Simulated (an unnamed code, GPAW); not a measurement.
# Optical response of TlSbO2 (model structure)

Aim: the dielectric function of TlSbO2 (model structure), and the optical constants that follow from it. The structure is a model built here, which may or may not match a known phase. It was built so: All Bi replaced by Sb and S replaced by O in the R-3m structure of TlBiS2. The cell is first relaxed with the unnamed code.

Program: GPAW 26.7.0. Level of theory: DFT, RPBE, plane-wave PAW (GPAW data sets), scalar-relativistic, RPA, optical limit. Results are calculated unless marked as measured.

## 1. The starting structure

It takes space group R-3m (No. 166, trigonal). The conventional cell has a = 3.465 Å, b = 3.465 Å, c = 18.467 Å, α = 90.00°, β = 90.00°, γ = 120.00°. Nearest to Tl lie 6 O at 2.67 Å. Sb has 6 O at 2.39 Å nearest. O has 3 Sb at 2.39 Å and 3 Tl at 2.67 Å nearest. All Bi replaced by Sb and S replaced by O in the R-3m structure of TlBiS2. Farther neighbours and most contacts between anions are not listed.

## 2. Relaxation

Spectra hang on bond lengths, so the cell is first brought to its minimum.

This step: DFT, RPBE, plane-wave PAW, default files, scalar-relativistic, relaxation (unnamed code).

The input, input.yaml:

```yaml
crystal:
  lattice:
    - [1.73261558, 1.00032607, 6.15575772]
    - [-1.73261558, 1.00032607, 6.15575772]
    - [0.0, -2.00065214, 6.15575772]
  atoms:
    - { symbol: Tl, position: [0.5, 0.5, 0.5] }
    - { symbol: Sb, position: [0.0, 0.0, 0.0] }
    - { symbol: O, position: [0.7376, 0.7376, 0.7376] }
    - { symbol: O, position: [0.2624, 0.2624, 0.2624] }
kpoints:
  mp_grid: { grid: [8, 8, 8] }
scf:
  occupations: { method: fermi_dirac, width: 0.05 }
hamiltonian:
  xc: rpbe
output:
  forces: true
  stress: true
relax:
  f_tol: 0.02
  max_steps: 50
  cell: {}
```

Launch:

```sh
$ dft run input.yaml --threads 1 --pin off --max-ram 4096MiB --backend cpu --events-out ev --progress --plain --runs-dir out
```

Numbers of over 12 decimals in the logs are rounded to 6 here.

The log of the run:

```text
basis.fft_grid_basis auto: the FFT boxes are laid along the combinations [[1, 0, -1], [0, 1, -1], [0, 0, 1]] of the cell's own vectors, 3.465, 3.465 and 6.473 Å long. The dense box has 24×24×45 points. Along the cell's own vectors, as sized, it would have 45×45×45, 3.52 times as many. Of the 12 symmetry operations that the crystal satisfies within crystal.symmetry.tolerance (time reversal apart; of a slab, those that [...]
Engine: dft, aarch64-unknown-linux-gnu
Pseudopotentials: kind: paw
Pseudopotential: Tl, paw, valence charge 13, recommended cutoff 420 eV (normal), Tl.paw
Pseudopotential: Sb, paw, valence charge 15, recommended cutoff 420 eV (normal), Sb.paw
Pseudopotential: O, paw, valence charge 6, recommended cutoff 420 eV (normal), O.paw
Functional definition: RPBE
  parameter kappa = 0.804
  parameter beta = 0.066725
  exchange = rpbe_x(kappa = kappa, mu = beta*pi^2/3)
  correlation = pbe_c(beta = beta)
Crystal: 4 atoms, lattice volume = 64.014 Å³
Basis set: ecut = 420 eV, 1257 PW (Γ), FFT grids on a1−a3, a2−a3, a3, exchange–correlation on 48×48×90 points (8 copies of the dense FFT grid, shifted against one another)
Bands: 24, of which v1, the nominal top of the filled ones, is band 20 counted from 1 (19 counted from 0)
Symmetry: 12 space group operations
Space group: R-3m (ITA 166), of the structure as read, at distance tolerance 4.0e-5 Å
k-points: 65 of 512
Non-local potential: Tl, projectors of the file, l = 0: 2, l = 1: 2, l = 2: 2, l = 3: 1
Non-local potential: Sb, projectors of the file, l = 0: 2, l = 1: 2, l = 2: 2, l = 3: 2
Non-local potential: O, projectors of the file, l = 0: 2, l = 1: 2, l = 2: 1
PAW form: soft (Blöchl's): semilocal exchange-correlation on the pseudo side does not see the compensation charge
PAW frozen core: Tl, regenerated for the run's functional, and the local potential with it (the file was generated under x = pbe(κ = 0.804, μ = 0.219515), c = pbe(β = 0.066725))
PAW frozen core: Sb, regenerated for the run's functional, and the local potential with it (the file was generated under x = pbe(κ = 0.804, μ = 0.219515), c = pbe(β = 0.066725))
PAW frozen core: O, regenerated for the run's functional, and the local potential with it (the file was generated under x = pbe(κ = 0.804, μ = 0.219515), c = pbe(β = 0.066725))
PAW one-centre angular grid: Tl, 590 points (default); XC on 64 Gauss nodes
PAW one-centre angular grid: Sb, 590 points (default); XC on 64 Gauss nodes
PAW one-centre angular grid: O, 110 points (default); XC on 64 Gauss nodes
Initial density: superposition of atomic densities (neutral atoms: chi_scale 0, normalization atom), corrected by the library's trained network
Initial wavefunctions: pseudopotential atomic-orbital guess
Functional: x = rpbe, c = pbe(β = 0.066725)
SCF iter   1: F=—  HF=-19088.224492 eV  |F-HF|=—  |Δ(HF+E_count)|=         —  Δρ=3.47e-3  dr2=7.42e-3  ethr=1.77e-3  ⟨swp⟩=6.2  Hψ=7682  notcnv=0
preconditioner: auto → Resta (q_TF=auto, 2.523 Å⁻¹)  ε∞=5.7  [insulator: Δε(μ)=0.393 eV  Ē_g=11.778 eV  σ=0.050 eV  W_gap=0.96  n_scr=22 (ndim 8)  ℏωp=25.4 eV  f_vac=0.000  D(μ)=0.02/eV (n_scr^D=0)  ε∞_Penn≈5.7]
SCF iter   2: F=—  HF=-19088.223245 eV  |F-HF|=—  |Δ(HF+E_count)|=   1.25e-3  Δρ=1.58e-3  dr2=2.05e-3  ethr=1.85e-5  ⟨swp⟩=2.0  Hψ=2451  notcnv=0
SCF iter   3: F=—  HF=-19088.222991 eV  |F-HF|=—  |Δ(HF+E_count)|=   2.54e-4  Δρ=3.89e-4  dr2=1.69e-4  ethr=5.12e-6  ⟨swp⟩=2.5  Hψ=2232  notcnv=0
SCF iter   4: F=—  HF=-19088.222967 eV  |F-HF|=—  |Δ(HF+E_count)|=   2.37e-5  Δρ=1.04e-4  dr2=7.38e-6  ethr=4.23e-7  ⟨swp⟩=2.4  Hψ=2338  notcnv=0
SCF iter   5: F=—  HF=-19088.222982 eV  |F-HF|=—  |Δ(HF+E_count)|=   1.43e-5  Δρ=2.09e-5  dr2=2.35e-7  ethr=1.85e-8  ⟨swp⟩=2.6  Hψ=2750  notcnv=0
SCF iter   6: F=-19088.222982 eV  HF=-19088.222982 eV  |F-HF|=1.50e-8  |Δ(HF+E_count)|=   3.03e-7  Δρ=4.59e-6  dr2=1.25e-8  ethr=2.50e-10  ⟨swp⟩=5.0  Hψ=5645  notcnv=0
SCF 1 converged in 6 iterations: F = -19088.222982 eV  dr2 = 1.25e-8
  greatest PAW one-centre occupation: 0.996 electrons in one spin orbital (limit 2), on the Sb atom at site 1 (counted from 0), in its partial waves of l = 2
relax step   1: F+E_penalty+E_count = -19088.22298210 eV  Δ(F+E_penalty+E_count) = +0.000e0 eV  max|allowed force component| = 1.072e0 eV/Å  Δτ_max = 0.0000 Å  P = +11.536 GPa  Ω = 64.014 Å³  (6 SCF iters, dr2 threshold 1.00e-7 eV, accepted)
Crystal: 4 atoms, lattice volume = 73.241 Å³
Basis set: ecut = 420 eV, 1419 PW (Γ), FFT grids on a1−a3, a2−a3, a3, exchange–correlation on 48×48×90 points (8 copies of the dense FFT grid, shifted against one another)
Initial density: handed on by an earlier stage of this run
Initial wavefunctions: those handed on with the density
iter 1 solved again at ethr=3.61e-4 eV; its pass at ethr=3.10e-3 eV (dr2=1.45e-1 eV) is discarded
SCF iter   1: F=—  HF=-19088.721107 eV  |F-HF|=—  |Δ(HF+E_count)|=         —  Δρ=1.46e-2  dr2=1.46e-1  ethr=3.61e-4  ⟨swp⟩=1.0  Hψ=9337  notcnv=0
preconditioner: auto → Resta (q_TF=auto, 2.467 Å⁻¹)  ε∞=5.3  [insulator: Δε(μ)=0.181 eV  Ē_g=11.411 eV  σ=0.050 eV  W_gap=0.72  n_scr=22 (ndim 8)  ℏωp=23.8 eV  f_vac=0.002  D(μ)=0.20/eV (n_scr^D=0)  ε∞_Penn≈5.3]
SCF iter   2: F=—  HF=-19088.694648 eV  |F-HF|=—  |Δ(HF+E_count)|=   2.65e-2  Δρ=6.47e-3  dr2=3.69e-2  ethr=3.61e-4  ⟨swp⟩=2.0  Hψ=1811  notcnv=0
SCF iter   3: F=—  HF=-19088.687798 eV  |F-HF|=—  |Δ(HF+E_count)|=   6.85e-3  Δρ=1.29e-3  dr2=1.64e-3  ethr=9.23e-5  ⟨swp⟩=2.2  Hψ=2288  notcnv=0
SCF iter   4: F=—  HF=-19088.687993 eV  |F-HF|=—  |Δ(HF+E_count)|=   1.95e-4  Δρ=2.64e-4  dr2=5.29e-5  ethr=4.09e-6  ⟨swp⟩=2.0  Hψ=2243  notcnv=0
SCF iter   5: F=—  HF=-19088.688073 eV  |F-HF|=—  |Δ(HF+E_count)|=   7.99e-5  Δρ=7.72e-5  dr2=5.38e-6  ethr=1.32e-7  ⟨swp⟩=2.1  Hψ=2765  notcnv=0
SCF iter   6: F=-19088.688079 eV  HF=-19088.688079 eV  |F-HF|=3.74e-7  |Δ(HF+E_count)|=   5.66e-6  Δρ=2.05e-5  dr2=2.96e-7  ethr=1.00e-9  ⟨swp⟩=3.6  Hψ=7003  notcnv=0
SCF 2 converged in 6 iterations: F = -19088.688079 eV  dr2 = 2.96e-7
relax step   2: F+E_penalty+E_count = -19088.68807931 eV  Δ(F+E_penalty+E_count) = -4.651e-1 eV  max|allowed force component| = 1.728e-1 eV/Å  Δτ_max = 0.1714 Å  P = -0.461 GPa  Ω = 73.241 Å³  energy of the carried Pulay correction = -1.933e-2 eV  (6 SCF iters, dr2 threshold 4.00e-7 eV, accepted)
Crystal: 4 atoms, lattice volume = 73.475 Å³
Basis set: ecut = 420 eV, 1425 PW (Γ), FFT grids on a1−a3, a2−a3, a3, exchange–correlation on 48×48×90 points (8 copies of the dense FFT grid, shifted against one another)
iter 1 solved again at ethr=3.87e-6 eV; its pass at ethr=3.10e-3 eV (dr2=1.55e-3 eV) is discarded
SCF iter   1: F=—  HF=-19088.702554 eV  |F-HF|=—  |Δ(HF+E_count)|=         —  Δρ=1.87e-3  dr2=1.62e-3  ethr=3.87e-6  ⟨swp⟩=2.0  Hψ=9594  notcnv=0
preconditioner: auto → Kerker (q_TF=auto, 2.465 Å⁻¹)  [metal: Δε(μ)=0.092 eV  Ē_g=11.519 eV  σ=0.050 eV  W_gap=0.40  n_scr=22 (ndim 8)  ℏωp=23.7 eV  f_vac=0.000  D(μ)=0.51/eV (n_scr^D=2)]
SCF iter   2: F=—  HF=-19088.702430 eV  |F-HF|=—  |Δ(HF+E_count)|=   1.25e-4  Δρ=9.03e-4  dr2=5.12e-4  ethr=3.87e-6  ⟨swp⟩=1.3  Hψ=1648  notcnv=0
SCF iter   3: F=—  HF=-19088.702467 eV  |F-HF|=—  |Δ(HF+E_count)|=   3.76e-5  Δρ=2.15e-4  dr2=9.47e-5  ethr=1.28e-6  ⟨swp⟩=2.0  Hψ=1983  notcnv=0
SCF iter   4: F=—  HF=-19088.702439 eV  |F-HF|=—  |Δ(HF+E_count)|=   2.81e-5  Δρ=6.91e-5  dr2=1.36e-5  ethr=2.37e-7  ⟨swp⟩=2.1  Hψ=2085  notcnv=0
SCF iter   5: F=—  HF=-19088.702439 eV  |F-HF|=—  |Δ(HF+E_count)|=   1.02e-7  Δρ=2.87e-5  dr2=1.88e-6  ethr=3.39e-8  ⟨swp⟩=2.0  Hψ=2028  notcnv=0
SCF iter   6: F=-19088.702439 eV  HF=-19088.702439 eV  |F-HF|=6.53e-8  |Δ(HF+E_count)|=   1.17e-7  Δρ=1.09e-5  dr2=1.58e-7  ethr=1.00e-9  ⟨swp⟩=5.0  Hψ=5598  notcnv=0
SCF 3 converged in 6 iterations: F = -19088.702439 eV  dr2 = 1.58e-7
relax step   3: F+E_penalty+E_count = -19088.70243916 eV  Δ(F+E_penalty+E_count) = -1.436e-2 eV  max|allowed force component| = 9.895e-2 eV/Å  Δτ_max = 0.0161 Å  P = -0.359 GPa  Ω = 73.475 Å³  energy of the carried Pulay correction = -1.979e-2 eV  (6 SCF iters, dr2 threshold 4.00e-7 eV, accepted)
[...]
relax step   4: F+E_penalty+E_count = -19088.70528817 eV  Δ(F+E_penalty+E_count) = -2.849e-3 eV  max|allowed force component| = 7.643e-3 eV/Å  Δτ_max = 0.0177 Å  P = +0.091 GPa  Ω = 73.385 Å³  energy of the carried Pulay correction = -1.961e-2 eV  (6 SCF iters, dr2 threshold 4.00e-7 eV, accepted)
[...]
relax step   5: F+E_penalty+E_count = -19088.70519685 eV  Δ(F+E_penalty+E_count) = +9.132e-5 eV  max|allowed force component| = 6.772e-4 eV/Å  Δτ_max = 0.0009 Å  P = +0.005 GPa  Ω = 73.444 Å³  energy of the carried Pulay correction = -1.972e-2 eV  (6 SCF iters, dr2 threshold 2.25e-8 eV, accepted)
[...]
relax step   6: F+E_penalty+E_count = -19088.74934892 eV  Δ(F+E_penalty+E_count) = -4.415e-2 eV  max|allowed force component| = 7.205e-4 eV/Å  Δτ_max = 0.0000 Å  P = +0.839 GPa  Ω = 73.444 Å³  stress off target by 1.21e0 GPa  SCF on the basis re-selected at this cell (its energy is not comparable with the rows above)  (8 SCF iters)
[...]
relax step   7: F+E_penalty+E_count = -19088.75120079 eV  Δ(F+E_penalty+E_count) = -1.852e-3 eV  max|allowed force component| = 1.085e-2 eV/Å  Δτ_max = 0.0061 Å  P = +0.176 GPa  Ω = 74.223 Å³  energy of the carried Pulay correction = -1.638e-3 eV  (6 SCF iters, dr2 threshold 4.00e-7 eV, accepted)
[...]
relax step   8: F+E_penalty+E_count = -19088.75086245 eV  Δ(F+E_penalty+E_count) = +3.383e-4 eV  max|allowed force component| = 2.119e-3 eV/Å  Δτ_max = 0.0044 Å  P = -0.006 GPa  Ω = 74.486 Å³  energy of the carried Pulay correction = -2.217e-3 eV  (6 SCF iters, dr2 threshold 1.43e-7 eV, accepted)
iter 1 solved again at ethr=4.85e-8 eV; its pass at ethr=3.10e-3 eV (dr2=1.94e-5 eV) is discarded
SCF iter   1: F=—  HF=-19088.753104 eV  |F-HF|=—  |Δ(HF+E_count)|=         —  Δρ=1.29e-4  dr2=1.38e-6  ethr=4.85e-8  ⟨swp⟩=3.2  Hψ=12312  notcnv=0
preconditioner: auto → Kerker (q_TF=auto, 2.460 Å⁻¹)  [metal: Δε(μ)=0.055 eV  Ē_g=11.524 eV  σ=0.050 eV  W_gap=0.26  n_scr=22 (ndim 8)  ℏωp=23.6 eV  f_vac=0.000  D(μ)=0.76/eV (n_scr^D=2)]
SCF iter   2: F=—  HF=-19088.753204 eV  |F-HF|=—  |Δ(HF+E_count)|=   9.96e-5  Δρ=6.41e-5  dr2=2.56e-7  ethr=3.44e-9  ⟨swp⟩=2.0  Hψ=2440  notcnv=0
SCF iter   3: F=—  HF=-19088.753229 eV  |F-HF|=—  |Δ(HF+E_count)|=   2.56e-5  Δρ=9.25e-6  dr2=1.50e-8  ethr=6.40e-10  ⟨swp⟩=2.0  Hψ=2539  notcnv=0
SCF iter   4: F=—  HF=-19088.753230 eV  |F-HF|=—  |Δ(HF+E_count)|=   3.40e-7  Δρ=5.10e-7  dr2=2.21e-10  ethr=3.76e-11  ⟨swp⟩=2.0  Hψ=2539  notcnv=0
SCF iter   5: F=—  HF=-19088.753230 eV  |F-HF|=—  |Δ(HF+E_count)|=  6.69e-10  Δρ=1.70e-7  dr2=5.45e-11  ethr=1.00e-12  ⟨swp⟩=2.1  Hψ=1941  notcnv=0
SCF iter   6: F=-19088.753230 eV  HF=-19088.753230 eV  |F-HF|=3.64e-12  |Δ(HF+E_count)|=  3.27e-11  Δρ=4.14e-8  dr2=2.11e-12  ethr=1.00e-12  ⟨swp⟩=4.6  Hψ=5446  notcnv=0
SCF 9 converged in 6 iterations: F = -19088.753230 eV  dr2 = 2.11e-12
relax step   9: F+E_penalty+E_count = -19088.75322966 eV  Δ(F+E_penalty+E_count) = -2.367e-3 eV  max|allowed force component| = 2.348e-3 eV/Å  Δτ_max = 0.0000 Å  P = +0.004 GPa  Ω = 74.486 Å³  stress off target by 4.76e-2 GPa  SCF on the basis re-selected at this cell (its energy is not comparable with the rows above)  (6 SCF iters)
basis re-selected at this cell: Δ(F+E_penalty+E_count) = -2.367e-3 eV, ΔP = +0.010 GPa vs the last step (what re-selecting the basis moved, of the pressure what is left beyond the Pulay correction that the steps carried, after the strain that the cell walked since its last selection, with what the two solves' SCF thresholds leave and, on support functions, any second-order correction that the steps lacked; it is no m [...]
SCF converged after 6 iterations
Free energy (F): -19088.753230 eV
Harris-Foulkes:  -19088.753230 eV  (|F-HF|=3.64e-12)
Internal energy: -19088.746555 eV  (E = F + TS)
E sigma→0 (E₀):  -19088.749892 eV
Entropy (-TS):   -0.006675 eV (-1.669 meV/atom)
Fermi energy:    9.339091 eV
--- Per-component energies (eV) ---
  E_band       = -169.717568
  E_kinetic    = 883.784627
  E_local      = -3181.382795  (includes V_loc(G=0)·N_el)
  E_nonlocal   = 771.585422
  E_hartree    = 1304.593770
  E_xc         = -518.124088
  E_vxc        = -425.828363  (∫ρ·V_xc dr)
  E_paw        = -15075.731272  (= ΣΔE_a)
  E_vpaw       = -827.068713  (= ΣTr[D̂ρ^β])
  E_aug_tail   = 0.004657  (compensation charges beyond the density's cutoff)
  E_ewald      = -3273.524270
  E_core_change = 0.047394  (= ΣΔE_core)
  E_smearing   = -0.006675  (= −TS)
  E_closure    = 0.000000  (closes the sum)
  Σ components = -19088.753230   (vs F -19088.753230, Δ=0.00e0)
--- Forces (eV/Å), atoms counted from 1 ---
  atom   1  Tl    -0.00000000     0.00000000     0.00000000
  atom   2  Sb     0.00000000     0.00000000     0.00000000
  atom   3  O      0.00000000     0.00000000    -0.00234817
  atom   4  O     -0.00000000    -0.00000000     0.00234817
  max |Σ_I F_I| component: 9.25e-18 eV/Å
--- Stress (GPa, compression-positive) ---
       -0.017615      -0.000000       0.000000
       -0.000000      -0.017615       0.000000
        0.000000       0.000000       0.047566
  P = ⅓ Tr σ = 0.0041 GPa (0.041 kbar)
--- Relaxed structure (7 steps of the walk, 7 accepted, 2 SCFs on fresh bases) ---
  F+E_penalty+E_count = -19088.75322966 eV   max|allowed force component| = 2.348e-3 eV/Å   (the final SCF, on the basis selected at the relaxed cell)
  cell:  # Å, volume = 74.4864 Å³
    - [1.791247, 1.034177, 6.701551]
    - [-1.791247, 1.034177, 6.701551]
    - [0, -2.068354, 6.701551]
  atoms:
    - { symbol: Tl, position: [0.500000, 0.500000, 0.5] }
    - { symbol: Sb, position: [0, 0, 0] }
    - { symbol: O, position: [0.725972, 0.725972, 0.725972] }
    - { symbol: O, position: [0.274028, 0.274028, 0.274028] }
```

The job ended after 36 s (1 thread of Arm Neoverse V2, shared host; peak memory 0.41 GiB).

Step by step:

```csv
step,energy less that of the first step (eV),largest force component (eV/Å),pressure (GPa),volume (Å³)
1,0.0000,1.0723,11.54,64.01
2,-0.4651,0.1728,-0.46,73.24
3,-0.4795,0.0990,-0.36,73.48
4,-0.4823,0.0076,0.09,73.38
5,-0.4822,0.0007,0.00,73.44
6*,-0.5264,0.0007,0.84,73.44
7,-0.5282,0.0108,0.18,74.22
8,-0.5279,0.0021,-0.01,74.49
9*,-0.5302,0.0023,0.00,74.49
```

Relaxation steps marked * repeat the geometry before them on a plane-wave basis chosen anew for their cell, so energy and pressure can jump there.

The run keeps the 12 symmetry operations that it works with, so distortions that break them were not tested.

```csv
"conventional cell, symmetrised",before,after,change
a (Å),3.465,3.582,+3.4 %
b (Å),3.465,3.582,+3.4 %
c (Å),18.467,20.105,+8.9 %
volume (Å³/atom),16.00,18.62,+16.4 %
```

The atoms that moved most (Å, as changes of fractional coordinates times the final cell):

```csv
atom,dx,dy,dz,length
O4,0.000,0.000,0.234,0.234
O3,0.000,0.000,-0.234,0.234
```

Final coordinates:

```xyz
4
Lattice="1.7912 1.0342 6.7016 -1.7912 1.0342 6.7016 0.0000 -2.0684 6.7016" Properties=species:S:1:pos:R:3 pbc="T T T"
Tl    0.0000    0.0000   10.0523
Sb    0.0000    0.0000    0.0000
O     0.0000    0.0000   14.5954
O     0.0000    0.0000    5.5092
```

The relaxation ends with a largest force component of 0.0023 eV/Å and a pressure of 0.00 GPa.

(Part 1 of 2 ends here.)

[Machine, clock and banner lines and Python warnings are left out of the logs.]

[Logs are printed without paths, hosts, clocks, repeated set-up lines and the standing remarks that a program may print on its own settings, such as how far it seeks lower states.]

[Hosts, paths, dates, database ids (printed as entryN), source tags and the programs' standing remarks are cut or masked in the printed files.]
